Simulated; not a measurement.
## Ta2C monolayer: phonon inputs changed

Which inputs matter for the phonons of Ta2C monolayer, and which break the run?

Calculated with an electronic-structure code; DFT PBEsol, scalar-relativistic, plane waves, PAW.

**1. Starting point**

The cell holds 3 atoms: 1 C and 2 Ta. Cell: a = 3.058 Å, b = 3.058 Å, c = 28.600 Å, α = 90.0°, β = 90.0°, γ = 120.0°. Vacuum lies along c.

**2. Zone-centre response**

The cell comes from relaxations at this level that are not shown. The zone centre comes first: it holds the modes that light can see, as far as symmetry allows. No field response is asked, since the mesh shows no gap.

Input file input.yaml:

```yaml
crystal:
  lattice:
    - [3.0575880298, 0.0, 0.0]
    - [-1.5287940149, 2.6479489081, 0.0]
    - [0.0, 0.0, 28.6]
  atoms:
    - { symbol: C, position: [0.0, 0.0, 0.3496503497] }
    - { symbol: Ta, position: [0.3333333333, 0.6666666667, 0.391754604] }
    - { symbol: Ta, position: [0.6666666667, 0.3333333333, 0.3075460953] }
  periodic: [true, true, false]
kpoints:
  mp_grid: { grid: [18, 18, 1] }
hamiltonian:
  xc: pbesol
scf:
  occupations: { method: methfessel_paxton, width: 0.15 }
output:
  eigenvalues: true
phonons:
  method: dfpt
```

Started as:

```console
dft run input.yaml --threads 8 --pin off --max-ram 14336MiB --backend cpu --events-out ev --progress --plain --runs-dir out
```

Numbers of over 12 decimals in the logs are rounded to 6 here.

The program printed:

```text
Warning: crystal.symmetry: narrowed to the stabiliser of the run's FFT grids — unitary ops 12 → 6. A phonons.method: dfpt run fills in the rows of the dynamical matrix that it does not solve by its symmetry operations, which is exact only for operations that map its FFT grids onto themselves: filled in by any other, the frequencies could depend on the order in which like atoms are typed, or, by more than the grids' own error, on where the crystal sits among the grids' points. Excluded: 6 operations. The run can therefore solve more perturbations, solve them on more k-points, or both, and cost more. [rest of the remark cut]
Engine: dft, aarch64-unknown-linux-gnu
Pseudopotentials: kind: paw
Pseudopotential: C, paw, valence charge 4, recommended cutoff 420 eV (normal), C.paw
Pseudopotential: Ta, paw, valence charge 13, recommended cutoff 420 eV (normal), Ta.paw
Functional definition: PBEsol
  exchange = pbesol_x
  correlation = pbesol_c
Crystal: 3 atoms, lattice volume = 231.555 Å³
Basis set: ecut = 420 eV, 4499 PW (Γ), exchange–correlation on 48×48×384 points (8 copies of the dense FFT grid, shifted against one another)
Bands: 19, of which v1, the nominal top of the filled ones, is band 15 counted from 1 (14 counted from 0)
Symmetry: 12 space group operations
k-points: 91 of 324 (irreducible under 2 space group operations, time reversal used)
Non-local potential: C, projectors of the file, l = 0: 2, l = 1: 2, l = 2: 1
Non-local potential: Ta, projectors of the file, l = 0: 3, l = 1: 2, l = 2: 2, l = 3: 1
PAW form: soft (Blöchl's): semilocal exchange-correlation on the pseudo side does not see the compensation charge
PAW frozen core: C, regenerated for the run's functional, and the local potential with it (the file was generated under x = pbe(κ = 0.804, μ = 0.219515), c = pbe(β = 0.066725))
PAW frozen core: Ta, regenerated for the run's functional, and the local potential with it (the file was generated under x = pbe(κ = 0.804, μ = 0.219515), c = pbe(β = 0.066725))
PAW one-centre angular grid: C, 110 points (default); XC on 64 Gauss nodes
PAW one-centre angular grid: Ta, 590 points (default); XC on 64 Gauss nodes
Initial density: superposition of atomic densities (neutral atoms: chi_scale 0, normalization atom), corrected by the library's trained network
Initial wavefunctions: pseudopotential atomic-orbital guess
Functional: x = pbesol(κ = 0.804, μ = 0.123457), c = pbesol(β = 0.046)
SCF iter   1: F=—  HF=-19858.623929 eV  |F-HF|=—  |Δ(HF+E_count)|=         —  Δρ=4.85e-3  dr2=4.76e-2  ethr=1.77e-3  ⟨swp⟩=11.2  Hψ=14046  notcnv=0
preconditioner: auto → LDOS  [metal: Δε(μ)=0.007 eV  Ē_g=6.504 eV  σ=0.150 eV  W_gap=0.04  n_scr=16 (ndim 8)  ℏωp=9.1 eV  f_vac=0.743  D(μ)=2.21/eV (n_scr^D=10)  β→1.0]
SCF iter   2: F=—  HF=-19858.613855 eV  |F-HF|=—  |Δ(HF+E_count)|=   1.01e-2  S|Δr|=    0.00e0  Δρ=1.40e-3  dr2=3.21e-3  ethr=1.59e-4  ⟨swp⟩=3.7  Hψ=4285  notcnv=0
SCF iter   3: F=—  HF=-19858.614246 eV  |F-HF|=—  |Δ(HF+E_count)|=   3.91e-4  S|Δr|=    0.00e0  Δρ=5.26e-4  dr2=8.03e-4  ethr=1.07e-5  ⟨swp⟩=4.1  Hψ=4347  notcnv=0
SCF iter   4: F=—  HF=-19858.614163 eV  |F-HF|=—  |Δ(HF+E_count)|=   8.28e-5  S|Δr|=    0.00e0  Δρ=2.60e-4  dr2=2.34e-4  ethr=2.68e-6  ⟨swp⟩=3.3  Hψ=3229  notcnv=0
SCF iter   5: F=—  HF=-19858.614117 eV  |F-HF|=—  |Δ(HF+E_count)|=   4.60e-5  S|Δr|=    0.00e0  Δρ=8.24e-5  dr2=1.59e-5  ethr=7.79e-7  ⟨swp⟩=3.5  Hψ=3469  notcnv=0
SCF iter   6: F=—  HF=-19858.614124 eV  |F-HF|=—  |Δ(HF+E_count)|=   6.58e-6  S|Δr|=    0.00e0  Δρ=1.79e-5  dr2=1.62e-6  ethr=5.29e-8  ⟨swp⟩=3.6  Hψ=3977  notcnv=0
SCF iter   7: F=—  HF=-19858.614236 eV  |F-HF|=—  |Δ(HF+E_count)|=   1.12e-4  S|Δr|=    0.00e0  Δρ=5.07e-6  dr2=7.76e-8  ethr=5.41e-9  ⟨swp⟩=3.7  Hψ=3401  notcnv=0
SCF iter   8: F=—  HF=-19858.614236 eV  |F-HF|=—  |Δ(HF+E_count)|=   1.82e-7  S|Δr|=    0.00e0  Δρ=1.29e-6  dr2=4.88e-9  ethr=2.59e-10  ⟨swp⟩=4.0  Hψ=4119  notcnv=0
SCF iter   9: F=—  HF=-19858.614236 eV  |F-HF|=—  |Δ(HF+E_count)|=  8.19e-10  S|Δr|=    0.00e0  Δρ=2.98e-7  dr2=2.96e-10  ethr=1.63e-11  ⟨swp⟩=3.7  Hψ=4226  notcnv=0
SCF iter  10: F=—  HF=-19858.614236 eV  |F-HF|=—  |Δ(HF+E_count)|=   2.61e-9  S|Δr|=    0.00e0  Δρ=8.17e-8  dr2=2.32e-11  ethr=1.00e-12  ⟨swp⟩=3.6  Hψ=3803  notcnv=0
SCF iter  11: F=-19858.614236 eV  HF=-19858.614236 eV  |F-HF|=1.09e-11  |Δ(HF+E_count)|=  8.11e-10  S|Δr|=    0.00e0  Δρ=1.90e-8  dr2=1.17e-12  ethr=1.00e-12  ⟨swp⟩=15.9  Hψ=14706  notcnv=0
SCF 1 converged in 11 iterations: F = -19858.614236 eV  dr2 = 1.17e-12
  greatest PAW one-centre occupation: 1.000 electrons in one spin orbital (limit 2), on the Ta atom at site 2 (counted from 0), in its partial waves of l = 0
DFPT response loops at Γ: preconditioner auto → none (partly filled bands, converged f_vac=0.742); β = 0.50; Broyden in place of MSR1
SCF converged after 11 iterations
Stability not checked: this state was not tested for a lower state beside it, because cold or Methfessel-Paxton smearing, or corrected tetrahedra, fill the levels in a way that the test cannot read (fill_not_monotonic; see scf.lower_state_search)
Free energy (F): -19858.614236 eV
Harris-Foulkes:  -19858.614236 eV  (|F-HF|=1.09e-11)
Internal energy: -19858.614553 eV  (E = F + TS)
E sigma→0 (E₀):  -19858.614315 eV
Entropy (-TS):   0.000317 eV (0.106 meV/atom)
Fermi energy:    -4.869303 eV
--- Per-component energies (eV) ---
  E_band       = -896.495488
  E_kinetic    = 821.692485
  E_local      = -58989.650417  (includes V_loc(G=0)·N_el)
  E_nonlocal   = 61.494157
  E_hartree    = 28956.713860
  E_xc         = -481.080776
  E_vxc        = -466.085591  (∫ρ·V_xc dr)
  E_paw        = -16640.503956  (= ΣΔE_a)
  E_vpaw       = -237.373987  (= ΣTr[D̂ρ^β])
  E_aug_tail   = 0.000276  (compensation charges beyond the density's cutoff)
  E_ewald      = 26412.271426
  E_core_change = 0.448393  (= ΣΔE_core)
  E_smearing   = 0.000317  (= −TS)
  E_closure    = 0.000000  (closes the sum)
  Σ components = -19858.614236   (vs F -19858.614236, Δ=0.00e0)
--- Band table (eV; the first three rows and the last of 91) ---
  k-point 0: bands = [... 11 lower, -9.1296, -6.6099, -5.6820, -5.4626, -4.9409, -4.9409, -2.9984, -2.9984]
  k-point 1: bands = [... 11 lower, -9.1123, -6.5569, -5.7651, -5.3757, -5.0493, -4.8621, -3.1855, -3.0589]
  k-point 2: bands = [... 11 lower, -9.0697, -6.4656, -5.9766, -5.3838, -5.1133, -4.6346, -3.4165, -3.1310]
  k-point 90: bands = [... 11 lower, -9.4118, -6.7498, -5.9854, -5.4086, -4.2799, -2.7318, -2.3351, -1.0262]
--- Phonons (Γ-DFPT): 6 representative perturbations + reference, on 91 of 324 k-points (Σ response iterations 32) ---
  ASR residual: 2.957e-5 → 0.000e0 eV/Å²; symmetrization residual: 1.029e-5 eV/Å²
  The last average, over the group as it would stand without the narrowing to the FFT grids, took up to 1.613e-6 eV/Å² of the zone centre's force constants
  ASR residual per site (eV/Å²): 2.96e-5 1.24e-5 9.49e-6
  Γ frequencies (cm⁻¹): 0.00 0.00 0.00 124.57 124.57 203.82 619.47 681.51 681.51
  non-analytic LO–TO correction: not included (Born effective charges unavailable; polar crystals: no LO–TO splitting at Γ)
```

It took 42 s on 8 threads of Arm Neoverse V2, shared host; peak memory 1.6 GiB; 5.1 min of CPU time.

Reading the cycles: dr2 is the Hartree energy of the density residual (eV), the measure of convergence; HF is the Harris–Foulkes estimate of the energy, which meets the free energy F at convergence.

This step gave:

```yaml
gap_on_the_k_mesh: 0 eV
sum_rule_residual_before_enforcement: 2.96e-5 eV/Å²
point_group: -3m
area_per_atom: 2.699 Å²
highest_optical_mode_at_the_zone_centre_no_lo_to_term: 681.5 cm⁻¹
lowest_optical_zone_centre_mode: 124.6 cm⁻¹
```

Patterns of degenerate modes are one choice out of their space. Modes at Γ, with each element's share of the kinetic energy:

```
mode  frequency (cm⁻¹)  symmetry  C %  Ta %
   1               0.0  acoustic    3    97
   2               0.0  acoustic    3    97
   3               0.0  acoustic    3    97
   4             124.6        Eg    0   100
   5             124.6        Eg    0   100
   6             203.8       A1g    0   100
   7             619.5       A2u   97     3
   8             681.5        Eu   97     3
   9             681.5        Eu   97     3
```

Displacements in mode 4 (124.6 cm⁻¹), the largest set to 1:
```
C1   0.00  0.00  0.00
Ta2  0.24  1.00  0.00
Ta3 -0.24 -1.00  0.00
```

Displacements in mode 8 (681.5 cm⁻¹), the largest set to 1:
```
C1   0.00  1.00  0.00
Ta2  0.00 -0.03  0.00
Ta3  0.00 -0.03  0.00
```

Before it was imposed, the acoustic sum rule was missed by 3.0e-5 eV/Å². Small misses are needed for a sound result but don't prove that mesh and cutoff are converged. The lowest optical mode is real, 125 cm⁻¹.

**3. The dispersion**

Stability and thermal properties need the whole zone. Linear response on a 6×6×1 q mesh gives force constants as far as a supercell of that size would.

Edit input.yaml of step 2 so:

```diff
@@ -20 +20,10 @@
   method: dfpt
+  qmesh: [6, 6, 1]
+  temperatures: { t_max: 1000, t_step: 50 }
+  qpath:
+    path:
+      - [0.0, 0.0, 0.0]
+      - [0.5, 0.0, 0.0]
+      - [0.33333333, 0.33333333, 0.0]
+      - [0.0, 0.0, 0.0]
+    npoints: 10
```

The program printed:

```text
[...]
Crystal: 3 atoms, lattice volume = 231.555 Å³
Basis set: ecut = 420 eV, 4499 PW (Γ), exchange–correlation on 48×48×384 points (8 copies of the dense FFT grid, shifted against one another)
Bands: 19, of which v1, the nominal top of the filled ones, is band 15 counted from 1 (14 counted from 0)
Symmetry: 12 space group operations
k-points: 37 of 324 (irreducible under 6 space group operations, time reversal used)
[...]
SCF iter   1: F=—  HF=-19858.623614 eV  |F-HF|=—  |Δ(HF+E_count)|=         —  Δρ=4.85e-3  dr2=4.76e-2  ethr=1.77e-3  ⟨swp⟩=11.1  Hψ=5633  notcnv=0
[...]
SCF iter  11: F=-19858.614236 eV  HF=-19858.614236 eV  |F-HF|=2.55e-11  |Δ(HF+E_count)|=  8.84e-10  S|Δr|=    0.00e0  Δρ=1.84e-8  dr2=1.10e-12  ethr=1.00e-12  ⟨swp⟩=16.5  Hψ=6212  notcnv=0
SCF 1 converged in 11 iterations: F = -19858.614236 eV  dr2 = 1.10e-12
[...]
phonons: the bands overlap, so this run is a metal and interpolates without the dipole-dipole term. If the crystal is really an insulator or semiconductor, its LO-TO splitting is missing
NSCF: frozen V_eff on 37 k-points
WARN: eigensolver did not converge (k=6): 1 band(s) unlocked after 2 eigensolves, warm-restarted (20 sweeps on the last) at ethr=1.21e-12 eV (storage-precision floor; scheduled 1.00e-12 eV) (lowest unlocked band 18, counted from 0; max residual 4.62e-6 eV among the unlocked bands, 4.62e-6 eV over every band; other slots of this pass that fall short are told together in one closing line; warning suppressed until the next SCF loop or pass starts)
WARN: eigensolver did not converge in 7 slots of this pass, the one above among them; of largest residual over every band (k=33): 1 band(s) unlocked (lowest unlocked band 18, counted from 0; max residual 3.60e-4 eV among the unlocked bands, 3.60e-4 eV over every band); of lowest unlocked band (k=6): band 18
[...]
DFPT response loops at q = (0, 0, 0) (fractional): preconditioner auto → none (partly filled bands, converged f_vac=0.742); β = 0.50; Broyden in place of MSR1
[...]
SCF converged after 11 iterations
[...]
Free energy (F): -19858.614236 eV
[...]
Internal energy: -19858.614553 eV  (E = F + TS)
E sigma→0 (E₀):  -19858.614315 eV
Entropy (-TS):   0.000317 eV (0.106 meV/atom)
Fermi energy:    -4.869303 eV
[...]
--- Band table (eV; the first three rows and the last of 37) ---
  k-point 0: bands = [... 11 lower, -9.1296, -6.6099, -5.6820, -5.4626, -4.9409, -4.9409, -2.9984, -2.9984]
  k-point 1: bands = [... 11 lower, -9.1123, -6.5569, -5.7651, -5.3757, -5.0493, -4.8621, -3.1855, -3.0589]
  k-point 2: bands = [... 11 lower, -9.0697, -6.4656, -5.9766, -5.3838, -5.1133, -4.6346, -3.4165, -3.1310]
  k-point 36: bands = [... 11 lower, -9.1422, -5.8578, -5.7258, -5.7258, -4.3212, -2.3202, -2.3202, -1.2626]
--- Phonons (Γ-DFPT): 6 representative perturbations + reference (Σ response iterations 31) ---
  ASR residual: 2.836e-5 → 0.000e0 eV/Å²; symmetrization residual: 7.689e-6 eV/Å²
[...]
ASR residual per site (eV/Å²): 2.84e-5 1.55e-5 1.29e-5
  Γ frequencies (cm⁻¹): 0.00 0.00 0.00 124.57 124.57 203.82 619.47 681.51 681.51
--- Phonons (arbitrary-q DFPT): 7 irreducible q on the 6×6×1 mesh ---
  q = [0.0000, 0.0000, 0.0000] (star 1, of the zone-centre solve; hermiticity 7.74e-7, symmetrization 2.41e-14, taken by the last average 8.57e-8): -0.00 -0.00 -0.00 124.57 124.57 203.82 619.47 681.51 681.51
  q = [0.0000, 0.1667, 0.0000] (star 6, 9 solved perturbations on 171 of 324 k-point pairs; hermiticity 4.76e-7, symmetrization 5.56e-11, taken by the last average 8.12e-8): 34.95 59.61 106.57 126.71 133.91 197.74 632.34 682.14 699.03
[...]
q = [0.1667, 0.1667, 0.0000] (star 6, 6 solved perturbations in 1485 linear systems a pass and spin channel, the states on 324 of 324 k-point pairs; hermiticity 5.44e-7, symmetrization 7.31e-11, taken by the last average 8.86e-8): 75.74 109.05 129.88 150.39 150.76 194.74 634.65 691.09 704.26
[...]
sum rule: each row above includes the acoustic sum rule's correction from the zone centre's row sums; it moved no ω² by more than (0.80 cm⁻¹)²
  mesh force constants: q→R imaginary residual 2.16e-18; ASR residual 2.836e-5 → 0.000e0 eV/Å²; symmetrization residual 7.105e-15 eV/Å²
  interpolated dispersion: 31 rows × 9 modes
  density of states and harmonic sums: on the 24×24×1 q-mesh, interpolated from the force constants of a 6×6×1 supercell (no non-analytic term)
  largest difference from the sums on the solved wave vectors: F 2.74e-2 eV, S 3.41e-5 and C_V 6.73e-6 eV/K
  zero-point energy: 0.178019 eV/cell   skipped modes (ω ≤ 0): 3   left out of the sums: 5.79e-4 of the cell's modes: C_V's classical limit lies that fraction below 3 k_B per atom; for a crystal, a wire or a layer, F and S can be off by more, and a phonons.interpolated_qmesh denser along its periods is the remedy for the sampling
```

The job ended after 9.8 min (8 threads; peak memory 3.1 GiB; 76 min of CPU time).

Numbers from this step:

| Quantity | Value |
| --- | --- |
| sum-rule residual before enforcement | 2.84e-5 eV/Å² |
| lowest frequency on the path | 0 cm⁻¹ |
| highest frequency on the path or at a solved wavevector | 720.4 cm⁻¹ |
| mean frequency | 319.1 cm⁻¹ |
| lowest mode on the q mesh (acoustic modes at Γ apart) | 34.95 cm⁻¹ |
| zero-point energy per atom | 59.34 meV |
| heat capacity at 300 K | 19.65 J/(mol atoms K) |
| vibrational entropy at 300 K | 26.21 J/(mol atoms K) |
| edges of the widest gap between branches, on path and mesh | 203.8, 614.3 cm⁻¹ |

Frequencies (cm⁻¹) solved at each irreducible wavevector; negative means imaginary. Frequencies by wavevector, by row:

```
q in reciprocal lattice units  star  mode 1  mode 2  mode 3  mode 4  mode 5  mode 6  mode 7  mode 8  mode 9
                        0 0 0     1       0       0       0   124.6   124.6   203.8   619.5   681.5   681.5
                   0 0.1667 0     6      35    59.6   106.6   126.7   133.9   197.7   632.3   682.1     699
                   0 0.3333 0     6    95.9     119   139.5   143.5   164.9   195.3   625.6   682.8   716.6
                     0 -0.5 0     3   115.6   145.1   147.4   149.1   173.8   197.3   614.3     705   720.4
              0.1667 0.1667 0     6    75.7     109   129.9   150.4   150.8   194.7   634.6   691.1   704.3
              0.1667 0.3333 0    12   113.4   137.3   142.3   158.7   171.9   195.3   633.8   702.4   717.5
              0.3333 0.3333 0     2   109.9   139.2   139.2   170.3   170.3   186.8   653.9   702.9   702.9
```

Symmetry leaves 7 wavevectors to solve. The lowest mode among them, the acoustic zeros apart, lies at q = (0, 0.167, 0) and is real, 35.0 cm⁻¹.

**4. Test: another q mesh**

The change under test: another q mesh. The response couples k to k + q. Against the base run the input also has a cap on SCF iterations.

Edit input.yaml of step 3 so:

```diff
@@ -16,2 +16,3 @@
   occupations: { method: methfessel_paxton, width: 0.15 }
+  max_iter: 80
 output:
@@ -20,3 +21,3 @@
   method: dfpt
-  qmesh: [6, 6, 1]
+  qmesh: [5, 5, 3]
   temperatures: { t_max: 1000, t_step: 50 }
```

The program printed:

```text
Error: invalid value for `phonons.qmesh`: entry 3 is 3, along the vector that a slab does not repeat; type 1
```

Run time: 0.12 s. Hardware: 8 threads; peak memory 0.1 GiB.

The input was rejected at the start.

The program's message: “Error: invalid value for `phonons.qmesh`: entry 3 is 3, along the vector that a slab does not repeat; type 1”

The fault put into the input: a q mesh that the k mesh doesn't hold.

**5. Test: a typed displacement of 0.03 Å**

The change under test: a typed displacement of 0.03 Å. A short step drowns in force noise and a long one picks up anharmonic terms. Against the base run the input also has finite displacements, to which this key belongs, in place of linear response, in a 2×2×1 supercell.

Edit input.yaml of step 4 so:

```diff
@@ -16,3 +16,2 @@
   occupations: { method: methfessel_paxton, width: 0.15 }
-  max_iter: 80
 output:
@@ -20,4 +19,4 @@
 phonons:
-  method: dfpt
-  qmesh: [5, 5, 3]
+  method: fd
+  supercell: [2, 2, 1]
   temperatures: { t_max: 1000, t_step: 50 }
@@ -30 +29,2 @@
     npoints: 10
+  amplitude: 0.03
```

The program printed:

```text
Engine: dft, aarch64-unknown-linux-gnu
Pseudopotentials: kind: paw
Pseudopotential: C, paw, valence charge 4, recommended cutoff 420 eV (normal), C.paw
Pseudopotential: Ta, paw, valence charge 13, recommended cutoff 420 eV (normal), Ta.paw
Functional definition: PBEsol
  exchange = pbesol_x
  correlation = pbesol_c
Crystal: 12 atoms, lattice volume = 926.221 Å³
Basis set: ecut = 420 eV, 18077 PW (Γ), exchange–correlation on 90×90×384 points (8 copies of the dense FFT grid, shifted against one another)
Bands: 76, of which v1, the nominal top of the filled ones, is band 60 counted from 1 (59 counted from 0)
Symmetry: 48 space group operations
k-points: 12 of 81
Non-local potential: C, projectors of the file, l = 0: 2, l = 1: 2, l = 2: 1
Non-local potential: Ta, projectors of the file, l = 0: 3, l = 1: 2, l = 2: 2, l = 3: 1
PAW form: soft (Blöchl's): semilocal exchange-correlation on the pseudo side does not see the compensation charge
PAW frozen core: C, regenerated for the run's functional, and the local potential with it (the file was generated under x = pbe(κ = 0.804, μ = 0.219515), c = pbe(β = 0.066725))
PAW frozen core: Ta, regenerated for the run's functional, and the local potential with it (the file was generated under x = pbe(κ = 0.804, μ = 0.219515), c = pbe(β = 0.066725))
PAW one-centre angular grid: C, 110 points (default); XC on 64 Gauss nodes
PAW one-centre angular grid: Ta, 590 points (default); XC on 64 Gauss nodes
Initial density: handed on by an earlier stage of this run
Initial wavefunctions: those handed on with the density
Functional: x = pbesol(κ = 0.804, μ = 0.123457), c = pbesol(β = 0.046)
SCF iter   1: F=—  HF=-79434.456945 eV  |F-HF|=—  |Δ(HF+E_count)|=         —  Δρ=6.99e-8  dr2=7.55e-11  ethr=8.33e-12  ⟨swp⟩=3.2  Hψ=2259  notcnv=0  defer=5
preconditioner: auto → LDOS  [metal: Δε(μ)=0.029 eV  Ē_g=6.429 eV  σ=0.150 eV  W_gap=0.16  n_scr=94 (ndim 8)  ℏωp=9.1 eV  f_vac=0.742  D(μ)=8.78/eV (n_scr^D=40)  β→1.0]
SCF iter   2: F=-79434.456945 eV  HF=-79434.456945 eV  |F-HF|=1.02e-10  |Δ(HF+E_count)|=   2.01e-9  S|Δr|=    0.00e0  Δρ=3.87e-8  dr2=2.87e-11  ethr=1.00e-12  ⟨swp⟩=10.4  Hψ=4513  notcnv=0
SCF 1 converged in 2 iterations: F = -79434.456945 eV  dr2 = 2.87e-11
[...]
phonons: the bands overlap, so this run is a metal and interpolates without the dipole-dipole term. If the crystal is really an insulator or semiconductor, its LO-TO splitting is missing
Symmetry: 2 space group operations
k-points: 25 of 81 (time reversal used)
[...]
SCF 2 converged in 9 iterations: F = -79434.447271 eV  dr2 = 8.51e-11
[...]
Symmetry: 6 space group operations
k-points: 12 of 81 (time reversal used)
[...]
SCF 3 converged in 10 iterations: F = -79434.449638 eV  dr2 = 3.29e-11
[...]
SCF 4 converged in 7 iterations: F = -79434.449638 eV  dr2 = 4.59e-11
[...]
```

Wall time 60 s (8 threads); peak memory 3.5 GiB.

The run was cut off at the time limit after its SCF cycle had converged; no result of it is taken.

The program's message: “Warning: RAYON_”

[end of part 1 of 2]

[Logs are printed without paths, hosts, clocks, repeated set-up lines and the standing remarks that a program may print on its own settings, such as how far it seeks lower states.]

[Hosts, paths, dates, database ids (printed as entryN), source tags and the programs' standing remarks are cut or masked in the printed files.]
